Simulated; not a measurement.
Records of electronic-structure calculations.

### Twisted Zr2CO2 MXene bilayer, 21.79° (70 atoms): geometry optimisation

The cell holds 70 atoms: 14 C, 28 Zr and 28 O. Its edges and angles: a = 8.757 Å, b = 8.757 Å, c = 28.110 Å, α = 90.0°, β = 90.0°, γ = 120.0°. It derives from Zr2CO2 (Zr2CO2 MXene). Zr2CO2 MXene (a = 3.31 A) under Zr2CO2 MXene (a = 3.31 A), bilayer, commensurate cell of 7 unit cells a layer, twist 21.79 deg; facing atoms 2.91 A apart; 16 A of vacuum; flat layers, displaced by a Gaussian of 0.01 A; then relaxed. Regions: layer 1, 35 atoms (7 C, 14 Zr and 14 O); layer 2, 35 atoms (7 C, 14 Zr and 14 O). Vacuum lies along c.

| Item | Value |
| --- | --- |
| method | Kohn-Sham DFT, PBE+D4, PAW (set soft_2), plane waves |
| program | unnamed code |
| settings of one run | cutoff 420 eV, 1×1×1 k-mesh, fixed occupations |
| cost | 3 runs, 56 s in all on 4 threads of Intel Xeon 6975P-C (Granite Rapids), shared host (the runs of this entry) |
| notes | One k-point samples the zone, so gaps and level spacings can miss the band edges. |
| energy change in the relaxation | -4.451 meV/atom |
| r.m.s. displacement | 0.027 Å |
| largest displacement | 0.047 Å |
| free energy per atom | -1952.0990 eV/atom |
| r.m.s. force component | 0.00109 eV/Å |
| spacing of highest filled and lowest empty level | 1.581 eV |
| potential in mid-vacuum, over the Fermi level | 5.487 eV |
| wall time of the 3 DFT runs | 56 s |

Relaxation lowers the energy by 4.45 meV/atom and moves atoms by 0.027 Å r.m.s.; the r.m.s. force component goes from 0.25 to 0.0011 eV/Å, and the gap from 1.52 to 1.58 eV. By the final cutoffs no bond was broken or made. First to last step the energy falls by 0.312 eV; the largest move, 0.047 Å, is that of Zr28.

[Hosts, paths, dates, database ids (printed as entryN), source tags and the programs' standing remarks are cut or masked in the printed files.]
